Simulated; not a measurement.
# Zr2CCl2 MXene bilayer (AB) in a perpendicular field, part 4 of 4

Aim: how the Zr2CCl2 MXene bilayer (AB) screens a field along its normal, and what the field does to its bands. A positive field points along +c.

Plane-wave DFT, PBE-D3(BJ), built-in PAW (the session's first sound run).

So far. Step 11 (Field on, atoms free, field -0.1 V/Å): The dipole is -0.0930 e·Å. Step 12 (Response, atoms relaxed): The induced dipole is that of a conductor 16.73 Å thick.

## (13) With spin-orbit coupling, k-mesh 12×12×1

This step: plane-wave DFT, PBE, fully relativistic PAW with spin-orbit coupling.

Heavy atoms split their bands by spin-orbit coupling, so this run uses fully relativistic files and two-component states.

The input, input.yaml:

```yaml
crystal:
  lattice:
    - [3.4089361831, 0.0, 0.0]
    - [-1.7044680915, 2.9522253344, 0.0]
    - [0.0, 0.0, 33.3915587387]
  atoms:
    - { symbol: Cl, position: [0.3333333333, 0.6666666667, 0.2695291966] }
    - { symbol: Zr, position: [0.6666666667, 0.3333333333, 0.323164927] }
    - { symbol: C, position: [0.0, 0.0, 0.358988921] }
    - { symbol: Zr, position: [0.3333333333, 0.6666666667, 0.3948305599] }
    - { symbol: Cl, position: [0.6666666667, 0.3333333333, 0.4483005985] }
    - { symbol: Cl, position: [0.6666666667, 0.3333333333, 0.5516994015] }
    - { symbol: Zr, position: [0.0, 0.0, 0.6051694401] }
    - { symbol: C, position: [0.3333333333, 0.6666666667, 0.641011079] }
    - { symbol: Zr, position: [0.6666666667, 0.3333333333, 0.676835073] }
    - { symbol: Cl, position: [0.0, 0.0, 0.7304708034] }
kpoints:
  mp_grid: { grid: [12, 12, 1] }
  band_path:
    path: [[0, 0, 0], [0.5, 0, 0], [0.33333333, 0.33333333, 0], [0, 0, 0]]
    npoints: 16
hamiltonian:
  xc: pbe
  pseudopotentials: { kind: paw_fr }
magnetization:
  noncollinear: true
  spin_orbit: true
scf:
  occupations: { method: fermi_dirac, width: 0.02585 }
  convergence: { dr2_threshold: 1.0e-09 }
efield:
  axis: 3
  dipole_correction: true
  ramp_position: 0.97
  ramp_width: 0.06
  amplitude: 0
output:
  write_potential: true
  write_density: true
  volumetric_format: npy
```

Run with:

```sh
$ dft run input.yaml --threads 8 --pin off --max-ram 12288MiB --backend cpu --events-out ev --progress --plain --runs-dir out
```

Numbers of over 12 decimals in the logs are rounded to 6 here.

The program printed:

```text
[...]
non-collinear run that drives no moment, with spin-orbit: no starting moment large enough to seed its density (crystal.atoms[].spin), no starting occupations that ask for one, no magnetisation constraint and no magnetic field, so the semilocal B_xc is pinned to zero
Crystal: 10 atoms, lattice volume = 336.051 Å³
Basis set: ecut = 420 eV, 6603 PW (Γ)
Bands: 104, of which v1, the nominal top of the filled ones, is band 84 counted from 1 (83 counted from 0)
Symmetry: 6 space group operations + 6 with time reversal
k-points: 19 of 144 (time reversal used)
Projection manifold: j_resolved (fully-relativistic pseudo-atomic orbitals)
[...]
SCF iter   1: F=—  HF=-21582.628807 eV  |F-HF|=—  |Δ(HF+E_count)|=         —  Δρ=6.72e-2  dr2=4.11e1  dr2_m=0.00e0 (ungated)  ethr=3.10e-3  |M|=0.00e0 ∫|m|=0.00e0 μB  |m|>n=0.0e0 m-floor=0.0e0 τ_xc=0.0e0  β_m=1.00  p=0.000 e·Å  D=1.97e-13 V/Å  ΔV_dip=-0.00 eV  dr2_dipole=2.60e-8  V_vac-E_F(+/−)=7.33/7.33 eV  ⟨swp⟩=7.3  Hψ=9676  notcnv=0  defer=50
[...]
spin=Noncollinear: LDOS preconditioning applied to the charge; magnetization (m_x, m_y, m_z) channels mix plain (no charge-response kernel on spin).
SCF iter   2: F=—  HF=-21619.005531 eV  |F-HF|=—  |Δ(HF+E_count)|=    3.64e1  Δρ=1.50e-1  dr2=5.21e2  dr2_m=0.00e0 (ungated)  ethr=3.10e-3  |M|=0.00e0 ∫|m|=0.00e0 μB  |m|>n=0.0e0 m-floor=0.0e0 τ_xc=0.0e0  β_m=0.59  p=0.000 e·Å  D=1.27e-4 V/Å  ΔV_dip=-0.00 eV  dr2_dipole=2.64e-4  V_vac-E_F(+/−)=-1.49/-1.49 eV  ⟨swp⟩=16.8  Hψ=14991  notcnv=0  defer=217  recentre
[...]
SCF iter  16: F=-21573.761288 eV  HF=-21573.761288 eV  |F-HF|=3.06e-10  |Δ(HF+E_count)|=  4.33e-10  Δρ=4.19e-7  dr2=7.70e-10  dr2_m=0.00e0 (ungated)  ethr=1.19e-12  |M|=0.00e0 ∫|m|=0.00e0 μB  |m|>n=0.0e0 m-floor=0.0e0 τ_xc=0.0e0  p=0.000 e·Å  D=5.06e-8 V/Å  ΔV_dip=-0.00 eV  dr2_dipole=5.25e-12  V_vac-E_F(+/−)=4.28/4.28 eV  ⟨swp⟩=17.6  Hψ=10167  notcnv=0
SCF 1 converged in 16 iterations: F = -21573.761288 eV  dr2 = 7.70e-10
[...]
SCF converged after 16 iterations
Magnetization: |M| = 0.0000 μB,  M = (+0.0000, +0.0000, +0.0000) μB
Absolute magnetization: 0.0000 μB (∫|m|)
  site 0: m = (+0.0000, +0.0000, +0.0000) μB, |m| = 0.0000 μB  (R = 1.10 Å)
  site 1: m = (+0.0000, +0.0000, +0.0000) μB, |m| = 0.0000 μB  (R = 0.95 Å)
  site 2: m = (+0.0000, +0.0000, +0.0000) μB, |m| = 0.0000 μB  (R = 0.95 Å)
  site 3: m = (+0.0000, +0.0000, +0.0000) μB, |m| = 0.0000 μB  (R = 0.95 Å)
  site 4: m = (+0.0000, +0.0000, +0.0000) μB, |m| = 0.0000 μB  (R = 1.10 Å)
  site 5: m = (+0.0000, +0.0000, +0.0000) μB, |m| = 0.0000 μB  (R = 1.10 Å)
  site 6: m = (+0.0000, +0.0000, +0.0000) μB, |m| = 0.0000 μB  (R = 0.95 Å)
  site 7: m = (+0.0000, +0.0000, +0.0000) μB, |m| = 0.0000 μB  (R = 0.95 Å)
  site 8: m = (+0.0000, +0.0000, +0.0000) μB, |m| = 0.0000 μB  (R = 0.95 Å)
  site 9: m = (+0.0000, +0.0000, +0.0000) μB, |m| = 0.0000 μB  (R = 1.10 Å)
Free energy (F): -21573.761288 eV
[...]
Internal energy: -21573.756792 eV  (E = F + TS)
E sigma→0 (E₀):  -21573.759040 eV
Entropy (-TS):   -0.004496 eV (-0.450 meV/atom)
Fermi energy:    4.049395 eV
Dipole field:    D = 0.000002 V/Å  (p = 0.000005 e·Å, saw-weighted, corrected)
Work function:   Φ+ = 4.2816 eV   Φ− = 4.2817 eV
[...]
--- Band table (eV; the first three rows and the last of 19) ---
  k-point 0: bands = [... 80 lower, 4.0588, 4.0588, 4.0596, 4.0596, 4.0850, 4.0850, 4.0850, 4.0850, ... 16 higher]
  k-point 1: bands = [... 80 lower, 3.8699, 3.8699, 3.8724, 3.8724, 4.2213, 4.2213, 4.2234, 4.2234, ... 16 higher]
  k-point 2: bands = [... 80 lower, 3.3551, 3.3551, 3.3660, 3.3660, 4.6226, 4.6226, 4.6269, 4.6269, ... 16 higher]
  k-point 18: bands = [... 80 lower, 4.5972, 4.5972, 4.5972, 4.5972, 4.9600, 4.9600, 4.9970, 4.9971, ... 16 higher]
```

It took 2.1 min on 8 threads of AMD EPYC 7R32 (Zen 2), shared host; peak memory 5.4 GiB; 16 min of CPU time.

Numbers from this step:

```yaml
energy_at_zero_smearing: -21573.7590 eV
work_function_upper_face: 4.282 eV
dipole_along_the_normal: 4.51e-6 e·Å
```

The electronic bands at the labelled points (eV, zero at the Fermi level):

| point | band 81 | band 82 | band 83 | band 84 | band 85 | band 86 | band 87 | band 88 |
| --- | --- | --- | --- | --- | --- | --- | --- | --- |
| Γ | 0.01 | 0.01 | 0.01 | 0.01 | 0.04 | 0.04 | 0.04 | 0.04 |
| halfway | -1.27 | -1.27 | -1.25 | -1.25 | 0.99 | 0.99 | 1.07 | 1.07 |
| M | -2.16 | -2.16 | -2.14 | -2.14 | 2.20 | 2.20 | 2.22 | 2.22 |
| halfway | -1.06 | -1.06 | -1.02 | -1.02 | 1.69 | 1.69 | 1.70 | 1.70 |
| K | 0.55 | 0.55 | 0.55 | 0.55 | 0.91 | 0.91 | 0.95 | 0.95 |
| halfway | -0.74 | -0.74 | -0.67 | -0.67 | 0.01 | 0.01 | 0.02 | 0.02 |
| Γ | 0.01 | 0.01 | 0.01 | 0.01 | 0.04 | 0.04 | 0.04 | 0.04 |

The work function of the upper face is 4.28 eV.

## (14) With spin-orbit coupling, k-mesh 12×12×1, field -0.2 V/Å

The same in a field along the normal.

Edit input.yaml of step 13 so:

```diff
@@ -18,5 +18,3 @@
   mp_grid: { grid: [12, 12, 1] }
-  band_path:
-    path: [[0, 0, 0], [0.5, 0, 0], [0.33333333, 0.33333333, 0], [0, 0, 0]]
-    npoints: 16
+  band_path: { path: [[0, 0, 0], [0.12, 0, 0]], npoints: 24 }
 hamiltonian:
@@ -33,5 +31,5 @@
   dipole_correction: true
-  ramp_position: 0.97
-  ramp_width: 0.06
-  amplitude: 0
+  ramp_position: 0.9617
+  ramp_width: 0.0767
+  amplitude: -0.2
 output:
```

The program printed:

```text
[...]
Crystal: 10 atoms, lattice volume = 336.051 Å³
Basis set: ecut = 420 eV, 6603 PW (Γ)
Bands: 104, of which v1, the nominal top of the filled ones, is band 84 counted from 1 (83 counted from 0)
Symmetry: 6 space group operations + 6 with time reversal
k-points: 19 of 144 (time reversal used)
[...]
k-point 0: bands = [... 80 lower, 4.0506, 4.0506, 4.0665, 4.0665, 4.0764, 4.0764, 4.0922, 4.0922, ... 16 higher]
  k-point 1: bands = [... 80 lower, 3.8616, 3.8617, 3.8792, 3.8792, 4.2134, 4.2135, 4.2299, 4.2299, ... 16 higher]
  k-point 2: bands = [... 80 lower, 3.3488, 3.3489, 3.3709, 3.3709, 4.6153, 4.6153, 4.6328, 4.6328, ... 16 higher]
  k-point 18: bands = [... 80 lower, 4.5825, 4.5828, 4.6101, 4.6104, 4.9569, 4.9612, 4.9827, 5.0099, ... 16 higher]
[key lines of the parts left out:]
SCF converged after 17 iterations
Magnetization: |M| = 0.0000 μB,  M = (+0.0000, +0.0000, +0.0000) μB
Free energy (F): -21573.779717 eV
Fermi energy:    4.048054 eV
Dipole field:    D = -0.099233 V/Å  (p = -0.184289 e·Å, saw-weighted, corrected)
```

Run time: 1.8 min. Hardware: 8 threads; peak memory 5.3 GiB; 13 min of CPU time.

This step gave:

```
energy at zero smearing : -21573.7775 eV
dipole along the normal : -0.1843 e·Å
```

The dipole is -0.184 e·Å.

## (15) A changed input

This step: plane-wave DFT, PBE-D3(BJ), built-in PAW.

An input spoilt on purpose, to show how the run answers: it repeats the earlier run at 0.03 V/Å with efield.axis from 3 to 1, and scf.max_iter set to 100.

input.yaml, the sections that differ from step 14:

```yaml
kpoints:
  mp_grid: { grid: [18, 18, 1] }
  band_path:
    path: [[0, 0, 0], [0.5, 0, 0], [0.33333333, 0.33333333, 0], [0, 0, 0]]
    npoints: 16
hamiltonian:
  xc: pbe
  dispersion: d3bj
scf:
  occupations: { method: fermi_dirac, width: 0.02585 }
  convergence: { dr2_threshold: 1.0e-10 }
  max_iter: 100
efield:
  axis: 1
  dipole_correction: true
  ramp_position: 0.97
  ramp_width: 0.06
  amplitude: 0.03
# crystal, output: as in step 14
# magnetization: removed
```

The program printed:

```text
Engine: dft, x86_64-unknown-linux-gnu
Pseudopotentials: kind: paw
Pseudopotential: Cl, paw, valence charge 7, recommended cutoff 420 eV (normal), Cl.paw
Pseudopotential: Zr, paw, valence charge 12, recommended cutoff 420 eV (normal), Zr.paw
Pseudopotential: C, paw, valence charge 4, recommended cutoff 420 eV (normal), C.paw
Functional definition: PBE
  parameter kappa = 0.804
  parameter beta = 0.066725
  exchange = pbe_x(kappa = kappa, mu = beta*pi^2/3)
  correlation = pbe_c(beta = beta)
Crystal: 10 atoms, lattice volume = 336.051 Å³
Basis set: ecut = 420 eV, 6603 PW (Γ)
Bands: 52, of which v1, the nominal top of the filled ones, is band 42 counted from 1 (41 counted from 0)
Symmetry: 2 space group operations
k-points: 91 of 324 (time reversal used)
Non-local potential: Cl, projectors of the file, l = 0: 2, l = 1: 2, l = 2: 2
Non-local potential: Zr, projectors of the file, l = 0: 3, l = 1: 2, l = 2: 2, l = 3: 2
Non-local potential: C, projectors of the file, l = 0: 2, l = 1: 2, l = 2: 1
PAW form: soft (Blöchl's): semilocal exchange-correlation on the pseudo side does not see the compensation charge
PAW one-centre angular grid: Cl, 110 points (default); XC on 64 Gauss nodes
PAW one-centre angular grid: Zr, 590 points (default); XC on 64 Gauss nodes
PAW one-centre angular grid: C, 110 points (default); XC on 64 Gauss nodes
Initial density: superposition of atomic densities (neutral atoms: chi_scale 0, normalization atom, screened)
Initial wavefunctions: pseudopotential atomic-orbital guess
Functional: x = pbe(κ = 0.804, μ = 0.219515), c = pbe(β = 0.066725)
Error: efield: ion 2 (C) at fractional coordinate 0.0000 along the field axis lies inside the sawtooth ramp with 2 of the planes that the density is read on at each end, [0.8867, 0.1133] — the ramp must sit in vacuum (an ion there feels the fictitious reversed slope); set or move the ramp (efield.ramp_position / ramp_width) or move the geometry
```

Run time: 0.51 s. Hardware: 8 threads; peak memory 0.84 GiB.

The program refused the input before any cycle.

The program's message: “Error: efield: ion 2 (C) at fractional coordinate 0.0000 along the field axis lies inside the sawtooth ramp with 2 of the planes that the density is read on at each end, [0.8867, 0.1133] — the ramp mu …”

The fault put into the input: the field along an axis without vacuum.

## (16) Varying the input: basis.xc_grid = 2

Another changed input: it repeats the earlier run at 0.03 V/Å with basis.xc_grid to 2.

Edit input.yaml of step 15 so:

```diff
@@ -27,5 +27,4 @@
   convergence: { dr2_threshold: 1.0e-10 }
-  max_iter: 100
 efield:
-  axis: 1
+  axis: 3
   dipole_correction: true
@@ -38 +37,3 @@
   volumetric_format: npy
+basis:
+  xc_grid: 2
```

The program printed:

```text
[...]
Crystal: 10 atoms, lattice volume = 336.051 Å³
Basis set: ecut = 420 eV, 6603 PW (Γ), exchange–correlation on 48×48×450 points (8 copies of the dense FFT grid, shifted against one another)
Bands: 52, of which v1, the nominal top of the filled ones, is band 42 counted from 1 (41 counted from 0)
Symmetry: 6 space group operations
k-points: 37 of 324 (time reversal used)
[...]
SCF iter   1: F=—  HF=-21582.239916 eV  |F-HF|=—  |Δ(HF+E_count)|=         —  Δρ=6.73e-2  dr2=4.13e1  ethr=3.10e-3  p=0.029 e·Å  D=1.55e-2 V/Å  ΔV_dip=-0.52 eV  dr2_dipole=1.27e-4  V_vac-E_F(+/−)=7.56/7.16 eV  ⟨swp⟩=8.2  Hψ=8614  notcnv=0
[...]
SCF iter  16: F=-21573.373352 eV  HF=-21573.373352 eV  |F-HF|=7.35e-10  |Δ(HF+E_count)|=   3.19e-9  Δρ=1.78e-7  dr2=8.14e-11  ethr=1.00e-12  p=0.028 e·Å  D=1.49e-2 V/Å  ΔV_dip=-0.50 eV  dr2_dipole=2.06e-14  V_vac-E_F(+/−)=4.40/3.98 eV  ⟨swp⟩=17.6  Hψ=10728  notcnv=0
SCF 1 converged in 16 iterations: F = -21573.373352 eV  dr2 = 8.14e-11
[...]
SCF converged after 16 iterations
Free energy (F): -21573.373352 eV
[...]
Internal energy: -21573.364579 eV  (E = F + TS)
E sigma→0 (E₀):  -21573.368965 eV
Entropy (-TS):   -0.008773 eV (-0.877 meV/atom)
Fermi energy:    4.129659 eV
Dipole field:    D = 0.014923 V/Å  (p = 0.027715 e·Å, saw-weighted, corrected)
Work function:   not extracted (applied field tilts the vacuum); planar V_es + V_field profile in the machine report
[...]
--- Band table (eV; the first three rows and the last of 37) ---
  k-point 0: bands = [... 38 lower, 1.3772, 1.3772, 4.0787, 4.0787, 4.0799, 4.0799, 4.5297, 4.5901, ... 6 higher]
  k-point 1: bands = [... 38 lower, 1.3236, 1.3415, 3.9881, 3.9900, 4.1462, 4.1479, 4.5551, 4.6172, ... 6 higher]
  k-point 2: bands = [... 38 lower, 1.2414, 1.2570, 3.7271, 3.7320, 4.3380, 4.3408, 4.6440, 4.7093, ... 6 higher]
  k-point 36: bands = [... 38 lower, 1.0746, 1.0756, 4.6011, 4.6040, 4.9672, 5.0206, 5.0233, 5.0904, ... 6 higher]
```

The job ended after 24 s (8 threads; peak memory 1.5 GiB; 3.1 min of CPU time).

Numbers from this step:

| Quantity | Value |
| --- | --- |
| energy at zero smearing | -21573.3690 eV |
| dipole along the normal | 0.02771 e·Å |

Electronic bands along the path, in eV, zero at the Fermi level:

| point | band 39 | band 40 | band 41 | band 42 | band 43 | band 44 | band 45 | band 46 |
| --- | --- | --- | --- | --- | --- | --- | --- | --- |
| Γ | -2.75 | -2.75 | -0.05 | -0.05 | -0.05 | -0.05 | 0.40 | 0.46 |
| halfway | -3.00 | -2.99 | -1.35 | -1.33 | 0.92 | 1.00 | 1.08 | 1.09 |
| M | -2.84 | -2.83 | -2.24 | -2.22 | 2.13 | 2.15 | 2.80 | 2.81 |
| halfway | -3.06 | -3.05 | -1.13 | -1.10 | 1.61 | 1.62 | 2.15 | 2.20 |
| K | -3.06 | -3.05 | 0.47 | 0.47 | 0.84 | 0.89 | 0.89 | 0.96 |
| halfway | -3.29 | -3.28 | -0.82 | -0.75 | -0.07 | -0.06 | 1.73 | 1.87 |
| Γ | -2.75 | -2.75 | -0.05 | -0.05 | -0.05 | -0.05 | 0.40 | 0.46 |

| quantity | this run | earlier run | difference |
| --- | --- | --- | --- |
| dipole along the normal (e·Å) | 0.02771 | 0.02772 | -1.2e-7 |

The dipole moves by under 0.5 % or 5e-5 e·Å.

Of the bands kept, 4 cross the Fermi level on this path.

## (17) What came out

| Quantity | Value |
| --- | --- |
| gap without field | none |
| work function, upper face | 4.20 eV |
| equivalent conductor thickness, atoms held | 16.6 Å |
| equivalent conductor thickness, atoms relaxed | 16.7 Å |

What this shows: The induced dipole equals that of a perfect conductor 16.61 Å thick, while the outer atoms lie 15.39 Å apart. Letting the atoms follow the field adds 0.12 Å to the equivalent conductor thickness: the ionic part of the response. There is no gap over 0.03 eV, with or without the field. The main runs have no spin polarisation; a magnetic state could lie lower and would change these results. The field series itself is without spin-orbit coupling. The MXene's terminations sit over the metal atoms of its far layer; the site over carbon or nitrogen, which some compounds prefer, was not run.

[Logs are printed without paths, hosts, clocks, repeated set-up lines and the standing remarks that a program may print on its own settings, such as how far it seeks lower states.]

[Hosts, paths, dates, database ids (printed as entryN), source tags and the programs' standing remarks are cut or masked in the printed files.]

[Maps of the electrostatic potential energy from the program leave out the sawtooth potential of an applied field or a dipole correction, so their vacuum need not be flat; planar profiles and work functions include it.]
